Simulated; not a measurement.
## Quasiparticle gap of PbO (honeycomb monolayer)

Aim: the quasiparticle gap of PbO (honeycomb monolayer), starting from PBE.

Main program and level: unnamed code; PBE, then G0W0 on it, plane waves, PAW.

**1. Starting point**

The cell holds 2 atoms: 1 Pb and 1 O. Its edges and angles: a = 3.292 Å, b = 3.292 Å, c = 28.000 Å, α = 90.0°, β = 90.0°, γ = 120.0°. Vacuum lies along c.

The start is a generated structure, not a measured one. Spin-orbit coupling is left out unless a step names it. The default PAW set here is soft_2. Its files were made with PBE. The Coulomb interaction is cut off across the vacuum.

**2. Relaxing the structure**

The structure is relaxed first.

This step: DFT, PBE, plane waves, PAW.

Input file input.yaml:

```yaml
crystal:
  lattice:
    - [3.2921299104, 0.0, 0.0]
    - [-1.6460649552, 2.851068135, 0.0]
    - [0.0, 0.0, 28.0]
  atoms:
    - { symbol: Pb, position: [0.3333333333, 0.6666666667, 0.4928571429] }
    - { symbol: O, position: [0.6666666667, 0.3333333333, 0.5071428571] }
  periodic: [true, true, false]
kpoints:
  mp_grid: { grid: [9, 9, 1] }
hamiltonian:
  xc: pbe
scf:
  occupations: { method: fermi_dirac, width: 0.02 }
relax:
  f_tol: 0.01
  max_steps: 100
  cell: {}
output:
  write_density: true
  write_potential: true
  elf: true
  volumetric_format: npy
```

On the command line:

```
$ dft run input.yaml --threads 4 --pin off --max-ram 13824MiB --backend cpu --events-out ev --progress --plain --runs-dir out
```

Numbers of over 12 decimals in the logs are rounded to 6 here.

What it wrote:

```text
Engine: dft, aarch64-unknown-linux-gnu
Pseudopotentials: kind: paw
Pseudopotential: Pb, paw, valence charge 14, recommended cutoff 420 eV (normal), Pb.paw
Pseudopotential: O, paw, valence charge 6, recommended cutoff 420 eV (normal), O.paw
Functional definition: PBE
  parameter kappa = 0.804
  parameter beta = 0.066725
  exchange = pbe_x(kappa = kappa, mu = beta*pi^2/3)
  correlation = pbe_c(beta = beta)
Crystal: 2 atoms, lattice volume = 262.810 Å³
Basis set: ecut = 420 eV, 5205 PW (Γ), exchange–correlation on 48×48×384 points (8 copies of the dense FFT grid, shifted against one another)
Bands: 14, of which v1, the nominal top of the filled ones, is band 10 counted from 1 (9 counted from 0)
Symmetry: 6 space group operations
Space group: P3m1 (ITA 156), of the structure as read, at distance tolerance 6.4e-5 Å
k-points: 12 of 81 (time reversal used)
Non-local potential: Pb, projectors of the file, l = 0: 2, l = 1: 2, l = 2: 2, l = 3: 2
Non-local potential: O, projectors of the file, l = 0: 2, l = 1: 2, l = 2: 1
PAW form: soft (Blöchl's): semilocal exchange-correlation on the pseudo side does not see the compensation charge
PAW one-centre angular grid: Pb, 590 points (default); XC on 64 Gauss nodes
PAW one-centre angular grid: O, 110 points (default); XC on 64 Gauss nodes
Initial density: superposition of atomic densities (neutral atoms: chi_scale 0, normalization atom), corrected by the library's trained network
Initial wavefunctions: pseudopotential atomic-orbital guess
Functional: x = pbe(κ = 0.804, μ = 0.219515), c = pbe(β = 0.066725)
SCF iter   1: F=—  HF=-12469.513822 eV  |F-HF|=—  |Δ(HF+E_count)|=         —  Δρ=4.95e-3  dr2=6.29e-2  ethr=1.77e-3  ⟨swp⟩=14.5  Hψ=1926  notcnv=0
preconditioner: auto → none  [insulator: Δε(μ)=0.699 eV  Ē_g=17.056 eV  σ=0.020 eV  W_gap=1.00  n_scr=14 (ndim 8)  ℏωp=10.2 eV  f_vac=0.799  D(μ)=0.00/eV (n_scr^D=0)  ε∞_Penn≈1.4]
SCF iter   2: F=—  HF=-12469.510499 eV  |F-HF|=—  |Δ(HF+E_count)|=   3.32e-3  Δρ=2.94e-3  dr2=1.81e-2  ethr=3.14e-4  ⟨swp⟩=4.2  Hψ=522  notcnv=0
SCF iter   3: F=—  HF=-12469.511439 eV  |F-HF|=—  |Δ(HF+E_count)|=   9.40e-4  Δρ=1.76e-3  dr2=8.65e-3  ethr=9.07e-5  ⟨swp⟩=5.8  Hψ=529  notcnv=0
SCF iter   4: F=—  HF=-12469.510047 eV  |F-HF|=—  |Δ(HF+E_count)|=   1.39e-3  Δρ=2.65e-4  dr2=2.99e-4  ethr=4.32e-5  ⟨swp⟩=5.2  Hψ=429  notcnv=0
SCF iter   5: F=—  HF=-12469.510155 eV  |F-HF|=—  |Δ(HF+E_count)|=   1.08e-4  Δρ=2.50e-4  dr2=4.40e-4  ethr=1.50e-6  ⟨swp⟩=3.7  Hψ=512  notcnv=0
SCF iter   6: F=—  HF=-12469.510090 eV  |F-HF|=—  |Δ(HF+E_count)|=   6.51e-5  Δρ=6.20e-5  dr2=1.27e-5  ethr=1.50e-6  ⟨swp⟩=3.6  Hψ=358  notcnv=0
SCF iter   7: F=—  HF=-12469.510117 eV  |F-HF|=—  |Δ(HF+E_count)|=   2.75e-5  Δρ=1.30e-5  dr2=3.99e-7  ethr=6.36e-8  ⟨swp⟩=3.7  Hψ=427  notcnv=0
SCF iter   8: F=-12469.510118 eV  HF=-12469.510118 eV  |F-HF|=8.27e-9  |Δ(HF+E_count)|=   3.46e-7  Δρ=2.39e-6  dr2=8.14e-9  ethr=5.00e-10  ⟨swp⟩=15.4  Hψ=1618  notcnv=0
SCF 1 converged in 8 iterations: F = -12469.510118 eV  dr2 = 8.14e-9
  greatest PAW one-centre occupation: 0.981 electrons in one spin orbital (limit 2), on the Pb atom at site 0 (counted from 0), in its partial waves of l = 2
relax step   1: F+E_penalty+E_count = -12469.51011777 eV  Δ(F+E_penalty+E_count) = +0.000e0 eV  max|allowed force component| = 6.829e0 eV/Å  Δτ_max = 0.0000 Å  P = +35.807 N/m  Ω = 262.810 Å³  fix = [c, alpha, beta]  reactions: c +0.000 N/m  (8 SCF iters, dr2 threshold 1.00e-7 eV, accepted)
[... from here on, the SCF cycles and remarks between the steps are left out ...]
relax step   2: F+E_penalty+E_count = -12472.16920571 eV  Δ(F+E_penalty+E_count) = -2.659e0 eV  max|allowed force component| = 3.540e0 eV/Å  Δτ_max = 0.1952 Å  P = +12.508 N/m  Ω = 272.238 Å³  energy of the carried Pulay correction = -2.263e-3 eV  fix = [c, alpha, beta]  reactions: c +0.000 N/m  (10 SCF iters, dr2 threshold 2.00e-7 eV, accepted)
relax step   3: F+E_penalty+E_count = -12472.69928536 eV  Δ(F+E_penalty+E_count) = -5.301e-1 eV  max|allowed force component| = 7.139e-1 eV/Å  Δτ_max = 0.1947 Å  P = +2.786 N/m  Ω = 270.983 Å³  energy of the carried Pulay correction = -1.967e-3 eV  fix = [c, alpha, beta]  reactions: c +0.000 N/m  (10 SCF iters, dr2 threshold 2.00e-7 eV, accepted)
relax step   4: F+E_penalty+E_count = -12472.80928477 eV  Δ(F+E_penalty+E_count) = -1.100e-1 eV  max|allowed force component| = 1.546e-1 eV/Å  Δτ_max = 0.0673 Å  P = +2.492 N/m  Ω = 284.339 Å³  energy of the carried Pulay correction = -5.054e-3 eV  fix = [c, alpha, beta]  reactions: c +0.000 N/m  (7 SCF iters, dr2 threshold 2.00e-7 eV, accepted)
relax step   5: F+E_penalty+E_count = -12472.84867107 eV  Δ(F+E_penalty+E_count) = -3.939e-2 eV  max|allowed force component| = 1.813e-1 eV/Å  Δτ_max = 0.0277 Å  P = +1.308 N/m  Ω = 296.622 Å³  energy of the carried Pulay correction = -7.764e-3 eV  fix = [c, alpha, beta]  reactions: c +0.000 N/m  (7 SCF iters, dr2 threshold 2.00e-7 eV, accepted)
relax step   6: F+E_penalty+E_count = -12472.85993452 eV  Δ(F+E_penalty+E_count) = -1.126e-2 eV  max|allowed force component| = 4.493e-2 eV/Å  Δτ_max = 0.0099 Å  P = -0.038 N/m  Ω = 307.361 Å³  energy of the carried Pulay correction = -1.004e-2 eV  fix = [c, alpha, beta]  reactions: c -0.000 N/m  (7 SCF iters, dr2 threshold 2.00e-7 eV, accepted)
relax step   7: F+E_penalty+E_count = -12472.85996622 eV  Δ(F+E_penalty+E_count) = -3.170e-5 eV  max|allowed force component| = 6.735e-3 eV/Å  Δτ_max = 0.0048 Å  P = +0.015 N/m  Ω = 307.999 Å³  energy of the carried Pulay correction = -1.017e-2 eV  fix = [c, alpha, beta]  reactions: c +0.000 N/m  (6 SCF iters, dr2 threshold 1.26e-7 eV, accepted)
relax step   8: F+E_penalty+E_count = -12472.89283158 eV  Δ(F+E_penalty+E_count) = -3.287e-2 eV  max|allowed force component| = 8.161e-3 eV/Å  Δτ_max = 0.0000 Å  P = +0.531 N/m  Ω = 307.999 Å³  fix = [c, alpha, beta]  reactions: c +0.000 N/m  stress off target by 5.31e-1 N/m on what of the cell is left free  SCF on the basis re-selected at this cell (its energy is not comparable with the rows above)  (9 SCF iters)
relax step   9: F+E_penalty+E_count = -12472.89580495 eV  Δ(F+E_penalty+E_count) = -2.973e-3 eV  max|allowed force component| = 1.401e-2 eV/Å  Δτ_max = 0.0148 Å  P = +0.083 N/m  Ω = 315.145 Å³  energy of the carried Pulay correction = -1.926e-3 eV  fix = [c, alpha, beta]  reactions: c +0.000 N/m  (6 SCF iters, dr2 threshold 2.00e-7 eV, accepted)
relax step  10: F+E_penalty+E_count = -12472.89546988 eV  Δ(F+E_penalty+E_count) = +3.351e-4 eV  max|allowed force component| = 3.275e-3 eV/Å  Δτ_max = 0.0061 Å  P = +0.015 N/m  Ω = 317.216 Å³  energy of the carried Pulay correction = -2.550e-3 eV  fix = [c, alpha, beta]  reactions: c +0.000 N/m  (7 SCF iters, dr2 threshold 1.58e-8 eV, accepted)
relax step  11: F+E_penalty+E_count = -12472.89817735 eV  Δ(F+E_penalty+E_count) = -2.707e-3 eV  max|allowed force component| = 3.546e-3 eV/Å  Δτ_max = 0.0000 Å  P = +0.030 N/m  Ω = 317.216 Å³  fix = [c, alpha, beta]  reactions: c +0.000 N/m  stress off target by 3.03e-2 N/m on what of the cell is left free  SCF on the basis re-selected at this cell (its energy is not comparable with the rows above)  (7 SCF iters)
basis re-selected at this cell: Δ(F+E_penalty+E_count) = -2.707e-3 eV, ΔP = +0.015 N/m vs the last step (what re-selecting the basis moved, of the pressure what is left beyond the Pulay correction that the steps carried, after the strain that the cell walked since its last selection, with what the two solves' SCF thresholds leave and, on support functions, any second-order correction that the steps lacked; it is no measure of the basis error at this ecutwfc). The dense FFT grid was sized anew with the basis: this SCF ran on 25×25×192 points, the steps before it on 24×24×192, so part of this shift can come from that change (see relax.cell in the input reference). [rest of the remark cut]
WARN: The output density's exchange-correlation potential varies sharply where the density is thin. Do not read a vacuum level from v_tot or v_xc, or from such a field of the output density. On a cell that repeats whose density bears no net charge and no dipole along the vacuum's axis use v_es (v_loc + v_h of the components); under efield.dipole_correction with no amplitude use v_es + v_field, which holds any externa [...]
SCF converged after 7 iterations
Free energy (F): -12472.898177 eV
Harris-Foulkes:  -12472.898177 eV  (|F-HF|=2.10e-9)
Internal energy: -12472.898177 eV  (E = F + TS)
E sigma→0 (E₀):  -12472.898177 eV
Fermi energy:    -4.877672 eV
--- Per-component energies (eV) ---
  E_band       = -325.314161
  E_kinetic    = 461.627297
  E_local      = -21344.981062  (includes V_loc(G=0)·N_el)
  E_nonlocal   = 398.739361
  E_hartree    = 10377.472555
  E_xc         = -293.509468
  E_vxc        = -225.112294  (∫ρ·V_xc dr)
  E_paw        = -10563.695825  (= ΣΔE_a)
  E_vpaw       = -370.534978  (= ΣTr[D̂ρ^β])
  E_aug_tail   = 0.002390  (compensation charges beyond the density's cutoff)
  E_ewald      = 8491.446576
  E_smearing   = -0.000000  (= −TS)
  E_closure    = -0.000000  (closes the sum)
  Σ components = -12472.898177   (vs F -12472.898177, Δ=0.00e0)
--- Forces (eV/Å), atoms counted from 1 ---
  atom   1  Pb     0.00000000     0.00000000    -0.00354601
  atom   2  O      0.00000000     0.00000000     0.00354572
  max |Σ_I F_I| component: 2.92e-7 eV/Å
--- 2D stress c σ (N/m, compression-positive) ---
        0.030300      -0.000000      -0.000000
       -0.000000       0.030300      -0.000000
       -0.000000      -0.000000       0.000000
  P = ½ c Tr σ = 0.0303 N/m
--- Band table (eV; the first three rows and the last of 12) ---
  k-point 0: bands = [... 6 lower, -12.3096, -7.0758, -7.0758, -6.2555, -4.0205, -1.3773 (-1.4080°), -0.6367, 0.5325]
  k-point 1: bands = [... 6 lower, -12.2981, -7.4668, -7.1730, -6.0429, -3.6755, -1.1881 (-1.2185°), -0.4551, 0.6087]
  k-point 2: bands = [... 6 lower, -12.3277, -7.9640, -7.4159, -5.8501, -2.9141, -0.9315 (-0.9324°), -0.5142, 0.1470]
  k-point 11: bands = [... 6 lower, -12.6253, -9.1174, -7.3233, -5.9056, -2.0635, -1.1761, -0.2710, 2.8102]
  ° read free of the cell's end (the report's vacuum.weakly_bound_levels)
--- Relaxed structure (9 steps of the walk, 9 accepted, 2 SCFs on fresh bases) ---
  F+E_penalty+E_count = -12472.89817735 eV   max|allowed force component| = 3.546e-3 eV/Å   (the final SCF, on the basis selected at the relaxed cell)
  cell:  # Å, volume = 317.2164 Å³
    - [3.616875, 2.403596540990874e-17, 0]
    - [-1.808438, 3.132306, 0]
    - [0, 0, 28.0]
  atoms:
    - { symbol: Pb, position: [0.333333, 0.666667, 0.483593] }
    - { symbol: O, position: [0.666667, 0.333333, 0.516407] }
```

The job ended after 17 s (4 threads of Arm Neoverse V1, shared host; peak memory 0.55 GiB; 62 s of CPU time).

Step by step:

```
step  energy less that of the first step (eV)  largest force component (eV/Å)  volume (Å³)
   1                                   0.0000                          6.8294       262.81
   2                                  -2.6591                          3.5396       272.24
   3                                  -3.1892                          0.7139       270.98
   4                                  -3.2992                          0.1546       284.34
   5                                  -3.3386                          0.1813       296.62
   6                                  -3.3498                          0.0449       307.36
   7                                  -3.3498                          0.0067       308.00
  8*                                  -3.3827                          0.0082       308.00
   9                                  -3.3857                          0.0140       315.15
  10                                  -3.3854                          0.0033       317.22
 11*                                  -3.3881                          0.0035       317.22
```

Relaxation steps marked * repeat the geometry before them on a plane-wave basis chosen anew for their cell, so energy and pressure can jump there.

Forces are held to the 6 operations that the run works with; a distortion that breaks them can't arise in this run.

```
cell as run  before  after  change
      a (Å)   3.292  3.617  +9.9 %
      b (Å)   3.292  3.617  +9.9 %
```

The atoms that moved most (Å, along periodic axes as changes of fractional coordinates times the final cell, across vacuum about the mean position):

```
atom     dx     dy      dz  length
 Pb1  0.000  0.000  -0.259   0.259
  O2  0.000  0.000   0.259   0.259
```

The relaxed structure:

```xyz
2
Lattice="3.6169 0.0000 0.0000 -1.8084 3.1323 0.0000 0.0000 0.0000 28.0000" Properties=species:S:1:pos:R:3
Pb    0.0000    2.0882   13.5406
O     1.8084    1.0441   14.4594
```

The program's warnings for this run: xc potential rough in thin density.

**3. Bands along the symmetry lines**

Levels along a band path and on the mesh show where this functional puts the band edges.

The cell differs from the one that the last finished run ended in (c 28.000 → 25.000 Å).

Input file input.yaml:

```yaml
crystal:
  lattice:
    - [3.616875005, 0.0, 0.0]
    - [-1.8084375025, 3.1323056367, 0.0]
    - [0.0, 0.0, 25.0]
  atoms:
    - { symbol: Pb, position: [0.3333333333, 0.6666666667, 0.4816239087] }
    - { symbol: O, position: [0.6666666667, 0.3333333333, 0.5183760913] }
  periodic: [true, true, false]
kpoints:
  mp_grid: { grid: [6, 6, 1] }
  band_path:
    path:
      - [0, 0, 0]
      - [0.5, 0, 0]
      - [0.3333333333333, 0.3333333333333, 0]
      - [0, 0, 0]
    npoints: 10
hamiltonian:
  xc: pbe
scf:
  occupations: { method: fermi_dirac, width: 0.02 }
  n_extra_bands: 4
output:
  eigenvalues: true
  forces: true
  stress: true
  write_density: true
  write_potential: true
  elf: true
  volumetric_format: npy
```

What it wrote:

```text
[...]
Crystal: 2 atoms, lattice volume = 283.229 Å³
Basis set: ecut = 420 eV, 5507 PW (Γ), exchange–correlation on 50×50×360 points (8 copies of the dense FFT grid, shifted against one another)
Bands: 14, of which v1, the nominal top of the filled ones, is band 10 counted from 1 (9 counted from 0)
Symmetry: 6 space group operations
[...]
k-points: 7 of 36 (time reversal used)
[...]
SCF iter   1: F=—  HF=-12472.898325 eV  |F-HF|=—  |Δ(HF+E_count)|=         —  Δρ=2.02e-3  dr2=1.72e-2  ethr=1.77e-3  ⟨swp⟩=10.7  Hψ=884  notcnv=0
[...]
SCF iter   7: F=-12472.898006 eV  HF=-12472.898006 eV  |F-HF|=7.57e-8  |Δ(HF+E_count)|=   2.77e-6  Δρ=4.13e-6  dr2=3.44e-8  ethr=5.00e-10  ⟨swp⟩=21.0  Hψ=1082  notcnv=0
SCF 1 converged in 7 iterations: F = -12472.898006 eV  dr2 = 3.44e-8
[...]
NSCF: frozen V_eff on 31 k-points
[...]
SCF converged after 7 iterations
Free energy (F): -12472.898006 eV
[...]
Internal energy: -12472.898006 eV  (E = F + TS)
E sigma→0 (E₀):  -12472.898006 eV
Fermi energy:    -4.884224 eV
[...]
--- Forces (eV/Å), atoms counted from 1 ---
  atom   1  Pb     0.00000000    -0.00000000    -0.00233737
  atom   2  O      0.00000000     0.00000000     0.00221918
  max |Σ_I F_I| component: 1.18e-4 eV/Å
--- 2D stress c σ (N/m, compression-positive) ---
        0.031594      -0.000000       0.000000
       -0.000000       0.031594       0.000000
        0.000000       0.000000       0.000000
  P = ½ c Tr σ = 0.0316 N/m
--- Band table (eV; the first three rows and the last of 7) ---
  k-point 0: bands = [... 6 lower, -12.3097, -7.0755, -7.0755, -6.2554, -4.0207, -1.3580 (-1.4094°), -0.3831, 0.8646]
  k-point 1: bands = [... 6 lower, -12.3000, -7.7425, -7.2822, -5.9275, -3.3119, -0.9473 (-0.9928°), -0.1348, 0.1942]
  k-point 2: bands = [... 6 lower, -12.4908, -8.1309, -7.6865, -5.8231, -2.7366, -1.3827 (-1.3826°), 0.3376, 1.2564]
  k-point 6: bands = [... 6 lower, -12.6252, -9.1172, -7.3230, -5.9054, -2.0634, -1.1761, -0.2710, 2.8095]
  ° read free of the cell's end (the report's vacuum.weakly_bound_levels)
```

Elapsed: 2.6 s, on 4 threads; peak memory 0.49 GiB.

The column dr2 measures how far the density is from self-consistency, as an energy; F and HF (Harris–Foulkes) agree once it is small.

Numbers from this step:

```
filled bands                    : 10
gap                             : 1.764 eV
valence top at                  : k = (0.200, 0.200, 0.000)
conduction bottom at            : Γ
least direct gap                : 2.235 eV
cell height                     : 25 Å
thickness between outer atoms   : 0.9188 Å
ionisation potential (top face) : 7.109 eV
electron affinity (top face)    : 5.345 eV
```

Over mesh and path the gap is 1.764 eV, from k = (0.200, 0.200, 0.000) to k = Γ. The least direct gap found is 2.235 eV, at k = Γ. On the 6×6×1 mesh alone the same run gives 1.766 eV, so that mesh misses an edge of PBE: 1.766 − 1.764 = +0.002 eV. The program's warnings for this run: xc potential rough in thin density.

Electronic bands along the path, in eV, zero at the top of the highest nominally filled band:

```
  point  band 7  band 8  band 9  band 10  band 11  band 12  band 13  band 14
      Γ   -6.53   -1.29   -1.29    -0.47     1.76     4.43     5.40     6.65
halfway   -6.57   -2.26   -1.70    -0.04     3.04     4.59     5.44     6.36
      M   -6.93   -2.22   -2.10    -0.19     2.48     5.13     7.40     7.57
halfway   -6.88   -2.90   -1.74    -0.14     3.03     5.27     5.92     7.77
      K   -6.84   -3.33   -1.54    -0.12     3.72     4.61     5.51     8.59
halfway   -6.61   -2.24   -2.00     0.00     3.49     4.44     5.65     6.48
      Γ   -6.53   -1.29   -1.29    -0.47     1.76     4.43     5.40     6.65
```

The electronic bands as a text plot (rows in eV, shown from -8.0 to 6.0 only):

```
    5.7 |+++++++  ++++             +++++++++++++++++++   ++++++++
    5.1 |       ++        ++++++++++++++     ++       +++++
    4.5 |+++++++  ++++++++              +++++  +++++++     ++++++
    3.9 |                               +++++     ++
    3.3 |           ++              ++++     +++++  ++
    2.8 |       ++++  ++++++++++++++                  +++++
    2.2 |   ++++                                           ++
    1.6 |+++                                                 ++++
    1.0 |
    0.4 |
   -0.2 | ******************************************************
   -0.7 |*                                                      *
   -1.3 |*********                    *******            ********
   -1.9 |   **************************       ****************
   -2.5 |         *****************            *******
   -3.1 |                          ************
   -3.6 |
   -4.2 |
   -4.8 |
   -5.4 |
   -6.0 |
   -6.5 |*****************                   ********************
   -7.1 |                 *******************
   -7.7 |
         Γ                   M           K                      Γ
```

Electrostatic potential energy in the ca plane at fractional y = 0.333, with atoms of O within 0.2 Å of it. With pseudopotentials it is smooth inside the atoms' cores, unlike the true potential.

Values in eV, 5 rows by 16 columns, each cell a mean:
```
 -1  -1  -1  -1  -1  -1  -2  -4  -9   0   1   1   1   1   1   1
 -1  -1  -1  -1  -1  -1  -2  -2 -16  -5   2   1   1   1   1   1
 -1  -1  -1  -1  -1  -1  -2  -4  -9  -1   1   1   1   1   1   1
 -1  -1  -1  -1  -1  -2  -4 -12  -7   0   1   1   1   1   1   1
 -1  -1  -1  -1  -1  -2  -4 -12  -7   0   1   1   1   1   1   1
```
Columns run along c (16.0 Å, from fractional 0.18 to 0.82 of the cell; values clipped at the 3rd and 97th percentile), rows up along a (3.6 Å). Atoms in or near the plane, at fractional coordinates: O at (0.52, 0.67).

ELF in the ca plane at fractional y = 0.333, with atoms of O within 0.2 Å of it. It is the smooth field of the valence electrons, not physical close to the nuclei.

Ten even steps from '0' (0.00) to '9' (0.85), each cell a mean:
```
00000000000000001222224676420000000000000000
00000000000000000001258899741000000000000000
00000000000000000001379579852000000000000000
00000000000000000001379789852000000000000000
00000000000000000111237888631000000000000000
00000000000000012343322343210000000000000000
00000000000000124565442110000000000000000000
00000000000000125665543210000000000000000000
00000000000000013555432221100000000000000000
```
Columns run along c (16.0 Å, from fractional 0.18 to 0.82 of the cell), rows up along a (3.6 Å). Atoms in or near the plane, at fractional coordinates: O at (0.52, 0.67).

[end of part 1 of 2]

[Paths, hosts, dates, memory and timing lines, banners, echoed tables and standing remarks are left out of the program output.]

[Logs are printed without paths, hosts, clocks, repeated set-up lines and the standing remarks that a program may print on its own settings, such as how far it seeks lower states.]

[Runs of the session that timed out or met a known fault of the program may be left out.]

[Cells called generated may have been cut or substituted from an entry of the Crystallography Open Database or the Materials Project.]

[Hosts, paths, dates, database ids (printed as entryN), source tags and the programs' standing remarks are cut or masked in the printed files.]
